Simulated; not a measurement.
Computed results, one entry a study.

### Lattice dynamics of SiSn2 (model cell, started as antifluorite)

It takes space group Fm-3m (No. 225, cubic). The conventional cell has a = 6.822 Å, b = 6.822 Å, c = 6.822 Å, α = 90.00°, β = 90.00°, γ = 90.00°. Nearest to Si lie 8 Sn at 2.95 Å. Nearest to Sn lie 4 Si at 2.95 Å. Farther neighbours are not listed.

```
method                                                  : DFT PBE, scalar-relativistic, plane waves, PAW
program                                                 : unnamed code
settings of one run                                     : cutoff 420 eV, 12×12×12 k-mesh, 4×4×4 q-mesh, Methfessel-Paxton occupations, smearing width 0.2 eV
cost                                                    : 4 runs, 16 min in all on 4 threads of Arm Neoverse V2, shared host (the runs of this entry)
notes                                                   : The structure was built from a prototype and need not be the compound’s stable phase. The program’s warnings: phonon interpolation lacks quadrupole term and vibrations at or below zero. With no gap, or one that is small against the smearing, the frequencies hang on the k mesh and the smearing, most of all near Kohn anomalies. Spin-orbit coupling is left out, which can matter for the heavy elements here. The starting cell was built on a prototype and not taken from a measurement, so the phase need not exist. These are harmonic frequencies at zero temperature: [rest of the remark cut]
space group after relaxation (within 0.01 Å)            : Fm-3m
volume per atom                                         : 26.5 Å³
electronic character                                    : no gap on this mesh
highest optical mode at the zone centre (no LO-TO term) : 178 cm⁻¹
lowest optical zone-centre mode                         : 96.8 cm⁻¹
lowest mode on the q mesh (acoustic modes at Γ apart)   : -17.6 cm⁻¹
highest frequency on the path or at a solved wavevector : 178 cm⁻¹
imaginary modes on the 4×4×4 q mesh                     : yes
```

Modes are clearly imaginary (beyond 10i cm⁻¹) at 2 of the 8 irreducible wavevectors, most at q = (0, 0.25, -0.25) (17.6i cm⁻¹), so this structure is not a minimum of the energy. The optical modes at Γ span 97 to 178 cm⁻¹.

[Logs are printed without paths, hosts, clocks, repeated set-up lines and the standing remarks that a program may print on its own settings, such as how far it seeks lower states.]

[Hosts, paths, dates, database ids (printed as entryN), source tags and the programs' standing remarks are cut or masked in the printed files.]
